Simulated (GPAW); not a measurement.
# Ru chain with two Si atoms in line: current against bias, fitted and tested on a withheld row

System: Ru chain with two Si atoms in line, 16 Ru and 2 Si in the cell. Cell as run: a = 9.000, b = 9.000, c = 40.346 Å, angles 90.0, 90.0, 90.0°, 18 atoms. From the study “Geometry or basis: what sets the conductance of a Ru chain with two Si atoms in line”.

Method: GPAW LCAO, PAW setups; relaxation of the junction within the symmetry of its start, lead ends held; GPAW LCAO, PAW setups; Landauer transmission from Green's functions with principal layers (ASE), zero bias (GPAW 26.7.0). Settings shared by all rows: DZP basis, PBE, grid spacing 0.2 Å, smearing width 0.1 eV, energies (-2, 2, 0.025) eV, broadening 0.0001 eV, 1×1×2 SCF mesh, 10 k-points along the leads, period 11.25 Å, temperature 300 K. The leads kept an estimated spacing and the cell its length, so the junction may be under some tension or compression. The geometry comes from the orbital basis, which tends to overbind, and kept the symmetry of the start, so a structure of lower symmetry may lie lower. The run had no spin polarisation, so a magnetic state, which chains and small molecules with open shells often have, wasn't tested. The currents use the zero-bias T(E) throughout, which holds only while the bias is small against the distance to the nearest feature.

Current through one cell, from the zero-bias transmission. not self-consistent under bias; the bias window is split evenly.

Computed values, one withheld:

| bias (V) | current (μA) |
| --- | --- |
| 0.1 | 19.4 |
| 0.2 | 38.8 |
| 0.5 | ? |
| 1 | 189.3 |
| 1.5 | 272.6 |
| 2 | 341.6 |

Q: Choose a law, fit it, and give the withheld current (bias = 0.5 V).

**Law.** With a transmission fixed at zero bias and a window split evenly, the current is odd in the bias: the first term is the conductance and the next ones follow the change of the transmission across the window. In symbols, I = c1 V + c3 V³ + c5 V⁵, with current in μA.

**Fit.** Least squares on 5 rows gives c1 = 194.941, c3 = -5.6271 and c5 = -0.10231.

| bias (V) | computed | fit | computed − fit |
| --- | --- | --- | --- |
| 0.1 | 19.4 | 19.49 | -0.09 |
| 0.2 | 38.8 | 38.94 | -0.14 |
| 1 | 189.3 | 189.21 | 0.09 |
| 1.5 | 272.6 | 272.64 | -0.04 |
| 2 | 341.6 | 341.59 | 0.01 |

In this fit the linear term is a conductance of 2.52 G₀ (G₀ = 77.48 μS).

**Prediction.** At bias = 0.5 V the law predicts 96.76 μA. The computed value is 96.5 μA, 0.26 below the prediction (0.3 % of it). The row lies between fitted rows, so this is an interpolation. The miss is 3 times the rms residual of the fit, 0.09.

The run (GPAW, transmission, PBE, LCAO, SiRu8, 18 atoms, k-mesh 1×1×2, basis dzp, transverse mesh 1×1) took 4.8 min on 1 thread of Arm Neoverse V2, shared host.

[Hosts, paths, dates, database ids (printed as entryN), source tags and the programs' standing remarks are cut or masked in the printed files.]
